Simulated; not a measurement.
## H-type MoSSe bilayer (3R stacking): gap against applied field, fitted and tested on a withheld row

System: H-type MoSSe bilayer (3R stacking), 2 Se, 2 Mo and 2 S in the cell. Cell as run: a = 3.218, b = 3.218, c = 27.424 Å, angles 90.0, 90.0, 120.0°, 6 atoms. From the study “H-type MoSSe bilayer (3R stacking) in a perpendicular field”.

Method: plane-wave DFT, PBE-D4, built-in PAW; response to a field along the normal, atoms held. The program's warnings: xc potential rough in thin density. Semilocal functionals give gaps that are too small, and excitons are not included. The field series itself is without spin-orbit coupling.

The smaller of the gaps on the path and on the k-mesh, counted as 0 under 0.03 eV.

Computed values, one withheld:

```
applied field (V/Å)  gap (eV)
              -0.25    0.9982
              -0.03    0.8882
                  0    0.8720
               0.03    0.8555
               0.15         ?
               0.25    0.7270
```

Choose a law, fit it, and give the withheld gap (applied field = 0.15 V/Å).

**Law.** A field shifts band edges to first order where they sit on different layers and to second order through mixing, so the gap is fitted as a parabola in the field. In symbols, E_g = c0 + c1 F + c2 F², with gap in eV.

**Fit.** Least squares on 5 rows gives c0 = 0.87199, c1 = -0.542437 and c2 = -0.150244.

```
applied field (V/Å)  computed      fit  computed − fit
              -0.25    0.9982  0.99821        -0.00001
              -0.03    0.8882  0.88813         0.00007
                  0    0.8720  0.87199         0.00001
               0.03    0.8555  0.85558        -0.00008
               0.25    0.7270  0.72699         0.00001
```

The linear term is -0.542 eV per V/Å and the quadratic one -0.15 eV per (V/Å)².

**Prediction.** At applied field = 0.15 V/Å the law predicts 0.78724 eV. The computed value is 0.7869 eV, 0.00034 below the prediction (under 0.1 % of it). The row lies between fitted rows, so this is an interpolation. The miss is 7 times the rms residual of the fit, 0.00005.

Wall times in the study that this comes from, which may hold more runs than are used here (PBE-D4, MoSeS, 6 atoms, k-mesh 18×18×1, cutoff 420 eV), all on 4 threads of Intel Xeon Platinum 8259CL at 2.50GHz (Skylake/Cascade Lake), shared host:

| run | runs | wall time |
| --- | --- | --- |
| SCF, bands and DOS | 2 | 43 to 51 s each |
| SCF and bands | 4 | 26 to 29 s each |

[Logs are printed without paths, hosts, clocks, repeated set-up lines and the standing remarks that a program may print on its own settings, such as how far it seeks lower states.]

[Hosts, paths, dates, database ids (printed as entryN), source tags and the programs' standing remarks are cut or masked in the printed files.]

[Maps of the electrostatic potential energy from the program leave out the sawtooth potential of an applied field or a dipole correction, so their vacuum need not be flat; planar profiles and work functions include it.]
